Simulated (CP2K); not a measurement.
# NEXAFS of vinylacetylene from linear-response TDDFT

Wanted: line positions and strengths at the C K edge of vinylacetylene.

Program: CP2K 2026.2. Level of theory: linear-response TDDFT with core-valence separation, all-electron GAPW. Results are calculated unless marked as measured.

**1. The structure**

Bond lengths: C1–C2 1.337 Å, C2–C3 1.419 Å, C3–C4 1.200 Å, C1–H5 1.086 Å, C1–H6 1.085 Å, C2–H7 1.086 Å, C4–H8 1.065 Å. Angles: C1–C2–C3 121.5°, C1–C2–H7 120.3°, C3–C2–H7 118.1°, C2–C1–H5 121.7°, C2–C1–H6 120.6°, H5–C1–H6 117.6°, C2–C3–C4 179.8°, C3–C4–H8 179.9°.

**2. Relaxing the start structure**

The start structure is a rough guess, built from the bonding pattern.

The input, run.inp:

```
&GLOBAL
  PROJECT mol
  RUN_TYPE GEO_OPT
  PRINT_LEVEL LOW
  PREFERRED_DIAG_LIBRARY SCALAPACK
&END GLOBAL
&MOTION
  &GEO_OPT
    OPTIMIZER BFGS
    MAX_ITER 60
    MAX_FORCE 6.0E-4
    MAX_DR 6.0E-3
    RMS_DR 3.0E-3
  &END GEO_OPT
&END MOTION
&FORCE_EVAL
  &DFT
    BASIS_SET_FILE_NAME BASIS_MOLOPT_UZH
    POTENTIAL_FILE_NAME POTENTIAL_UZH
    CHARGE 0
    &MGRID
      CUTOFF 320
      REL_CUTOFF 40
    &END MGRID
    &SCF
      EPS_SCF 1.0E-6
      MAX_SCF 60
    &END SCF
    &XC
      &XC_FUNCTIONAL PBE
      &END XC_FUNCTIONAL
    &END XC
  &END DFT
  &SUBSYS
    &CELL
      ABC 13 13 13
      PERIODIC XYZ
    &END CELL
    &TOPOLOGY
      &CENTER_COORDINATES
      &END CENTER_COORDINATES
    &END TOPOLOGY
    &COORD
      C    -1.125700    0.741200    0.539300
      C    -0.609400   -0.357400   -0.020800
      C     0.769600   -0.448000   -0.344500
      C     1.935100   -0.528700   -0.619800
      H    -0.512600    1.607400    0.769100
      H    -2.182100    0.794700    0.780700
      H    -1.244300   -1.210500   -0.240700
      H     2.969500   -0.598800   -0.863500
    &END COORD
    &KIND C
      BASIS_SET TZV2P-MOLOPT-PBE-GTH-q4
      POTENTIAL GTH-PBE-q4
    &END KIND
    &KIND H
      BASIS_SET TZV2P-MOLOPT-PBE-GTH-q1
      POTENTIAL GTH-PBE-q1
    &END KIND
  &END SUBSYS
&END FORCE_EVAL
```

Command:

```sh
OMP_NUM_THREADS=2 cp2k.psmp -i run.inp -o run.out
```

Numbers of over 12 decimals in the logs are rounded to 6 here.

The log of the run:

```text
 [... set-up and first SCF ...]
    16 DIIS/Diag.  0.71E-06    1.3     0.00000086       -25.0266517499 -6.11E-13
  *** SCF run converged in    16 steps ***
  Electronic density on regular grids:        -20.0000000000       -0.0000000000
  Core density on regular grids:               19.9999999984       -0.0000000016
  Total charge density on r-space grids:       -0.0000000016
  Total charge density g-space grids:          -0.0000000016
  Overlap energy of the core charge distribution:               1.79428e-05
[...]
Total charge density on r-space grids:       -0.0000000016
  Total charge density g-space grids:          -0.0000000016
  Overlap energy of the core charge distribution:               1.33811e-05
  Self energy of the core charge distribution:                -58.952079
  Core Hamiltonian energy:                                     18.440389
  Hartree energy:                                              23.737785
  Exchange-correlation energy:                                 -8.253689
  Total energy:                                               -25.027581
 ENERGY| Total FORCE_EVAL ( QS ) energy [hartree]            -25.027581
```

Wall time 3 min (2 threads of Arm Neoverse V1, shared host); peak memory 1.1 GiB; 5.1 min of CPU time.

The optimisation converged. Bond lengths (Å): C1–C2 1.346, C2–C3 1.420, C3–C4 1.216, C–H 1.069 to 1.094.

**3. C K edge, PBEh(45%), aug-cc-pVDZ**

One atom of each bonding pattern is excited: C1 (bonded to C and 2 H), C2 (bonded to 2 C and H), C3 (bonded to 2 C) and C4 (bonded to C and H).

The input, run.inp:

```
&GLOBAL
  PROJECT mol
  RUN_TYPE ENERGY
  PRINT_LEVEL LOW
  PREFERRED_DIAG_LIBRARY SCALAPACK
&END GLOBAL
&FORCE_EVAL
  &DFT
    BASIS_SET_FILE_NAME EMSL_BASIS_SETS
    POTENTIAL_FILE_NAME POTENTIAL
    AUTO_BASIS RI_XAS MEDIUM
    CHARGE 0
    &MGRID
      CUTOFF 300
      REL_CUTOFF 50
      NGRIDS 5
    &END MGRID
    &QS
      METHOD GAPW
    &END QS
    &POISSON
      PERIODIC NONE
      PSOLVER WAVELET
    &END POISSON
    &SCF
      SCF_GUESS ATOMIC
      EPS_SCF 1.0E-07
      MAX_SCF 60
    &END SCF
    &XC
      &XC_FUNCTIONAL
        &HYB_GGA_XC_PBEH
          _BETA 0.45
        &END HYB_GGA_XC_PBEH
      &END XC_FUNCTIONAL
      &HF
        FRACTION 0.45
        &MEMORY
          MAX_MEMORY 3600
        &END MEMORY
      &END HF
    &END XC
    &XAS_TDP
      &DONOR_STATES
        DEFINE_EXCITED BY_INDEX
        ATOM_LIST 1 2 3 4
        STATE_TYPES 1s 1s 1s 1s
        N_SEARCH 4
        LOCALIZE
      &END DONOR_STATES
      TAMM_DANCOFF T
      N_EXCITED 30
      GRID C 150 200
      &KERNEL
        RI_REGION 3
        &XC_FUNCTIONAL
          &HYB_GGA_XC_PBEH
            _BETA 0.45
          &END HYB_GGA_XC_PBEH
        &END XC_FUNCTIONAL
        &EXACT_EXCHANGE
          FRACTION 0.45
        &END EXACT_EXCHANGE
      &END KERNEL
    &END XAS_TDP
    &LOCALIZE
    &END LOCALIZE
  &END DFT
  &SUBSYS
    &CELL
      ABC 14 14 14
      PERIODIC NONE
    &END CELL
    &TOPOLOGY
      &CENTER_COORDINATES
      &END CENTER_COORDINATES
    &END TOPOLOGY
    &COORD
      C    -1.154064    0.754485    0.556927
      C    -0.589883   -0.326117   -0.013195
      C     0.786504   -0.431125   -0.345657
      C     1.959227   -0.553948   -0.643095
      H    -0.568656    1.640135    0.801298
      H    -2.218229    0.768608    0.786224
      H    -1.208161   -1.197610   -0.245656
      H     2.993262   -0.654428   -0.896847
    &END COORD
    &KIND C
      BASIS_SET aug-cc-pVDZ
      POTENTIAL ALL
    &END KIND
    &KIND H
      BASIS_SET aug-cc-pVDZ
      POTENTIAL ALL
    &END KIND
  &END SUBSYS
&END FORCE_EVAL
```

The log of the run:

```text
[banner, memory and clock lines left out]
 [... set-up lines ...]
 [... banner ...]
 TOTAL NUMBERS AND MAXIMUM NUMBERS
  Total number of            - Atomic kinds:                                   2
                             - Atoms:                                          8
                             - Shell sets:                                    52
                             - Shells:                                        56
                             - Primitive Cartesian functions:                 96
                             - Cartesian basis functions:                    136
                             - Spherical basis functions:                    128
  Maximum angular momentum of the orbital basis functions:                     2
 SCF PARAMETERS         Density guess:                                    ATOMIC
                        max_scf:                                              60
                        max_scf_history:                                       0
                        max_diis:                                              4
                        eps_scf:                                        1.00E-07
                        eps_scf_history:                                0.00E+00
                        eps_diis:                                       1.00E-01
                        eps_eigval:                                     1.00E-05
                        level_shift [a.u.]:                             0.000000
                        Mixing method:                           DIRECT_P_MIXING
                        No outer SCF
 Extrapolation method: initial_guess
 Number of electrons:                                                         28
 Number of occupied orbitals:                                                 14
 Number of molecular orbitals:                                                14
 Number of orbital functions:                                                128
 Number of independent orbital functions:                                    128
 SCF WAVEFUNCTION OPTIMIZATION
  Step     Update method      Time    Convergence         Total energy    Change
     1 P_Mix/Diag. 0.40E+00    6.5     1.53910424      -155.4198401567 -1.55E+02
     2 P_Mix/Diag. 0.40E+00    2.9     0.84115643      -154.9501460927  4.70E-01
     3 P_Mix/Diag. 0.40E+00    2.9     0.49223701      -154.7470220382  2.03E-01
     4 P_Mix/Diag. 0.40E+00    2.8     0.29513143      -154.6563021559  9.07E-02
     5 P_Mix/Diag. 0.40E+00    2.8     0.17910316      -154.6135824975  4.27E-02
     6 P_Mix/Diag. 0.40E+00    2.8     0.11148580      -154.5923081159  2.13E-02
     7 P_Mix/Diag. 0.40E+00    2.9     0.07131734      -154.5811656670  1.11E-02
     8 DIIS/Diag.  0.19E-02    2.8     0.05193483      -154.5750866861  6.08E-03
     9 DIIS/Diag.  0.12E-03    2.8     0.00014100      -154.5668893902  8.20E-03
    10 DIIS/Diag.  0.56E-04    2.9     0.00010937      -154.5668894352 -4.50E-08
    11 DIIS/Diag.  0.17E-03    2.9     0.00006922      -154.5668894389 -3.72E-09
    12 DIIS/Diag.  0.76E-05    2.8     0.00000600      -154.5668894488 -9.86E-09
    13 DIIS/Diag.  0.39E-05    2.9     0.00000215      -154.5668894489 -5.22E-11
    14 DIIS/Diag.  0.11E-05    2.9     0.00000159      -154.5668894489 -1.10E-11
    15 DIIS/Diag.  0.80E-06    2.9     0.00000046      -154.5668894489 -1.65E-12
    16 DIIS/Diag.  0.11E-06    2.9     0.00000026      -154.5668894489 -6.25E-13
    17 DIIS/Diag.  0.97E-07    2.9     0.00000005      -154.5668894489  0.00E+00
  *** SCF run converged in    17 steps ***
  Electronic density on regular grids:        -20.5409367616        7.4590632384
  Core density on regular grids:               28.0000000000       -0.0000000000
  Hard and soft densities (Lebedev):         -155.8940289725     -148.4349654484
  Total Rho_soft + Rho1_hard - Rho1_soft      -28.0000002858
  Total charge density (r-space):              -0.0000002858
  Total Rho_soft + Rho0_soft (g-space):        -0.0000003274
  Overlap energy of the core charge distribution:               5.83373e-05
  Self energy of the core charge distribution:               -122.092882
  Core Hamiltonian energy:                                    -27.674467
  Hartree energy:                                              50.116093
  Exchange-correlation energy:                                 -5.071127
  Hartree-Fock Exchange energy:                                -9.914856
  GAPW| Exc from hard and soft atomic rho1:                    -7.897938
  GAPW| local Eh = 1 center integrals:                        -32.031772
  Total energy:                                              -154.566889
  !===========================================================================!
  !                              XAS TDP                                      !
  !    Starting TDDFPT driven X-rays absorption spectroscopy calculations     !
  !===========================================================================!
  # Create and initialize the XAS_TDP environment
 LOCALIZE| The spread relative to a set of orbitals is computed
 LOCALIZE| Orbitals to be localized: Those with index between          1 and        4
 LOCALIZE| Spread defined by the Berry phase operator
 LOCALIZE| Optimal unitary transformation generated by Jacobi algorithm
  XAS_TDP| Reference calculation: Restricted Closed-Shell Kohn-Sham
  XAS_TDP| Tamm-Dancoff Approximation (TDA): On
  XAS_TDP| Transition Dipole Representation: VELOCITY
  XAS_TDP| EPS_PGF_XAS: 1.0E-05 (= EPS_PGF_ORB)
  XAS_TDP| EPS_FILTER: 1.0E-10
  XAS_TDP| Radial Grid(s) Info: Kind,  na,  nr
                                   C, 150, 200
  XAS_TDP| RI Region's Radius:  3.00 Ang
  XAS_TDP| XC Kernel Functional(s) used for the kernel:
 [... set-up lines ...]
  XAS_TDP| Exact Exchange Kernel: Yes
  EXACT_EXCHANGE| Scale: 0.450
  EXACT_EXCHANGE| Potential : Coulomb
  EXACT_EXCHANGE| EPS_SCREENING: 1.0E-08
  XAS_TDP| Overlap matrix occupation:  1.00
  # Localizing core orbitals for better identification
    Spread Functional     sum_in -w_i ln(|z_in|^2)    sum_in w_i(1-|z_in|^2)
                          sum_in w_i(1-|z_in|^2)/n
    Initial Spread (Berry) :                 0.6829777174        0.6811642712
                                             0.1702910678
    Localization by iterative Jacobi rotation
    Localization  for spin   1 converged in      2 iterations
    Spread Functional     sum_in -w_i ln(|z_in|^2)    sum_in w_i(1-|z_in|^2)
                          sum_in w_i(1-|z_in|^2)/n
    Total Spread (Berry) :                   0.3938632492        0.3934989000
                                             0.0983747250
  # Diagonalize localized MOs wrt the KS matrix in the subspace of each excited
    atom for better donor state identification.
  # Assign the relevant subset of the    4  lowest energy MOs to excited atoms
                    Associated    Associated        Distance to   MO spread (Ang^2)
  Spin  MO index    atom index     atom kind    MO center (Ang)   -w_i ln(|z_ij|^2)
     1         1             2             C          6.430E-05           2.757E-02
     1         2             1             C          6.694E-06           2.757E-02
     1         3             3             C          2.053E-05           2.758E-02
     1         4             4             C          2.890E-05           2.758E-02
  # Integrating the xc kernel on the atomic grids ...
      Excited atom, natoms in RI_REGION:
                 1                    6
                 2                    7
                 3                    7
                 4                    4
  # Computing the RI 3-center Coulomb integrals ...
  # Computing the RI 3-center Exchange integrals for batch    1(/   2) of 2 atoms of kind: C
  # Start of calculations for donor state of type 1s for atom   2 of kind C
    The following localized MO(s) have been associated with the donor state(s)
    based on the overlap with the components of a minimal STO basis:
                                             Spin   MO index     overlap(sum)
                                                1          1          0.98592
    The next best overlap for spin 1 is 0.00000 for MO with index    1
    Mulliken population analysis retricted to the associated MO(s) yields:
                                                  Spin  MO index     charge
                                                     1         1      0.985
    Calculations done:
    First singlet XAS excitation energy (eV):                281.290030
  # Start of calculations for donor state of type 1s for atom   3 of kind C
    The following localized MO(s) have been associated with the donor state(s)
    based on the overlap with the components of a minimal STO basis:
                                             Spin   MO index     overlap(sum)
                                                1          3          0.98531
    The next best overlap for spin 1 is 0.00000 for MO with index    1
    Mulliken population analysis retricted to the associated MO(s) yields:
                                                  Spin  MO index     charge
                                                     1         3      0.984
    Calculations done:
    First singlet XAS excitation energy (eV):                281.716831
  # Computing the RI 3-center Exchange integrals for batch    2(/   2) of 2 atoms of kind: C
  # Start of calculations for donor state of type 1s for atom   1 of kind C
    The following localized MO(s) have been associated with the donor state(s)
    based on the overlap with the components of a minimal STO basis:
                                             Spin   MO index     overlap(sum)
                                                1          2          0.98792
    The next best overlap for spin 1 is 0.00000 for MO with index    1
    Mulliken population analysis retricted to the associated MO(s) yields:
                                                  Spin  MO index     charge
                                                     1         2      0.987
    Calculations done:
    First singlet XAS excitation energy (eV):                280.549394
  # Start of calculations for donor state of type 1s for atom   4 of kind C
    The following localized MO(s) have been associated with the donor state(s)
    based on the overlap with the components of a minimal STO basis:
                                             Spin   MO index     overlap(sum)
                                                1          4          0.98409
    The next best overlap for spin 1 is 0.00000 for MO with index    1
    Mulliken population analysis retricted to the associated MO(s) yields:
                                                  Spin  MO index     charge
                                                     1         4      0.983
    Calculations done:
    First singlet XAS excitation energy (eV):                281.365355
  !===========================================================================!
  !     End of TDDFPT driven X-rays absorption spectroscopy calculations      !
  !===========================================================================!
 ENERGY| Total FORCE_EVAL ( QS ) energy [hartree]           -154.566889
```

Wall time 69 s (2 threads); peak memory 1.7 GiB; 1.9 min of CPU time.

128 basis functions. The leading line of an atom is its first one with 35 % of the strongest within 2.5 eV of its lowest line over the strength cut. The first lines with a strength over 0.0015, states within 0.01 eV together:

| atom | energy (eV) | states | strength, one atom |
| --- | --- | --- | --- |
| C1 (bonded to C and 2 H) | 280.55 | 1 | 0.0515 |
|  | 284.38 | 1 | 0.0054 |
|  | 284.94 | 1 | 0.0165 |
|  | 285.55 | 1 | 0.0034 |
|  | 285.86 | 1 | 0.0031 |
|  | 286.10 | 1 | 0.0072 |
|  | 286.24 | 1 | 0.0019 |
| C2 (bonded to 2 C and H) | 281.29 | 1 | 0.0443 |
|  | 284.62 | 1 | 0.0079 |
|  | 285.82 | 1 | 0.0054 |
|  | 286.30 | 1 | 0.0128 |
|  | 286.71 | 2 | 0.0021 |
|  | 287.16 | 1 | 0.0039 |
|  | 287.34 | 1 | 0.0024 |
| C3 (bonded to 2 C) | 281.72 | 1 | 0.0283 |
|  | 282.21 | 1 | 0.0521 |
|  | 284.86 | 2 | 0.0302 |
|  | 286.03 | 1 | 0.0019 |
|  | 287.96 | 1 | 0.0042 |
|  | 288.07 | 1 | 0.0040 |
|  | 288.48 | 1 | 0.0044 |
| C4 (bonded to C and H) | 281.37 | 1 | 0.0422 |
|  | 282.19 | 1 | 0.0471 |
|  | 284.39 | 1 | 0.0056 |
|  | 285.02 | 1 | 0.0049 |
|  | 285.45 | 1 | 0.0031 |
|  | 285.78 | 2 | 0.0020 |
|  | 286.12 | 1 | 0.0109 |

On this uncorrected scale the thresholds (GW2X ionisation energy less its shift, from the run below) lie at C1 286.4, C2 286.8, C3 286.3 and C4 286.1 eV; lines above them are discretised continuum.

Broadened with Gaussians of full width 0.5 eV, alike atoms added (oscillator strength per eV; rows of zeros left out):

| E (eV) | sum | C1 | C2 | C3 |
| --- | --- | --- | --- | --- |
| 280.00 | 0.003 | 0.003 | 0.000 | 0.000 |
| 280.25 | 0.036 | 0.036 | 0.000 | 0.000 |
| 280.50 | 0.094 | 0.094 | 0.000 | 0.000 |
| 280.75 | 0.066 | 0.062 | 0.003 | 0.000 |
| 281.00 | 0.061 | 0.010 | 0.033 | 0.000 |
| 281.25 | 0.155 | 0.000 | 0.082 | 0.005 |
| 281.50 | 0.148 | 0.000 | 0.051 | 0.032 |
| 281.75 | 0.096 | 0.000 | 0.008 | 0.062 |
| 282.00 | 0.143 | 0.000 | 0.000 | 0.082 |
| 282.25 | 0.183 | 0.000 | 0.000 | 0.099 |
| 282.50 | 0.068 | 0.000 | 0.000 | 0.039 |
| 282.75 | 0.006 | 0.000 | 0.000 | 0.004 |
| 284.00 | 0.004 | 0.002 | 0.000 | 0.000 |
| 284.25 | 0.021 | 0.009 | 0.003 | 0.001 |
| 284.50 | 0.048 | 0.012 | 0.013 | 0.013 |
| 284.75 | 0.090 | 0.023 | 0.012 | 0.049 |
| 285.00 | 0.089 | 0.030 | 0.003 | 0.046 |
| 285.25 | 0.035 | 0.014 | 0.001 | 0.011 |
| 285.50 | 0.024 | 0.009 | 0.004 | 0.002 |
| 285.75 | 0.038 | 0.013 | 0.012 | 0.002 |
| 286.00 | 0.064 | 0.020 | 0.018 | 0.004 |
| 286.25 | 0.072 | 0.016 | 0.027 | 0.002 |
| 286.50 | 0.043 | 0.009 | 0.018 | 0.001 |
| 286.75 | 0.028 | 0.013 | 0.008 | 0.002 |
| 287.00 | 0.038 | 0.024 | 0.008 | 0.003 |
| 287.25 | 0.052 | 0.028 | 0.013 | 0.003 |
| 287.50 | 0.053 | 0.024 | 0.017 | 0.003 |
| 287.75 | 0.060 | 0.016 | 0.025 | 0.010 |
| 288.00 | 0.061 | 0.011 | 0.028 | 0.018 |
| 288.25 | 0.058 | 0.010 | 0.028 | 0.016 |
| 288.50 | 0.043 | 0.006 | 0.015 | 0.016 |
| 288.75 | 0.027 | 0.003 | 0.007 | 0.013 |
| 289.00 | 0.022 | 0.003 | 0.004 | 0.013 |
| 289.25 | 0.020 | 0.004 | 0.002 | 0.012 |
| 289.50 | 0.020 | 0.002 | 0.009 | 0.006 |
| 289.75 | 0.029 | 0.001 | 0.024 | 0.003 |
| 290.00 | 0.024 | 0.001 | 0.020 | 0.001 |
| 290.25 | 0.015 | 0.001 | 0.007 | 0.001 |
| 290.50 | 0.013 | 0.003 | 0.004 | 0.002 |
| 290.75 | 0.020 | 0.005 | 0.006 | 0.006 |
| 291.00 | 0.031 | 0.004 | 0.006 | 0.013 |
| 291.25 | 0.042 | 0.004 | 0.012 | 0.015 |
| 291.50 | 0.048 | 0.004 | 0.024 | 0.012 |
| 291.75 | 0.043 | 0.002 | 0.017 | 0.009 |
| 292.00 | 0.038 | 0.003 | 0.011 | 0.011 |
| 292.25 | 0.043 | 0.004 | 0.027 | 0.008 |
| 292.50 | 0.045 | 0.004 | 0.033 | 0.003 |

[end of part 1 of 2]

[Banner, clock and machine lines of the logs are left out without a mark of their own.]

[Logs are printed without paths, hosts, clocks, repeated set-up lines and the standing remarks that a program may print on its own settings, such as how far it seeks lower states.]

[Hosts, paths, dates, database ids (printed as entryN), source tags and the programs' standing remarks are cut or masked in the printed files.]
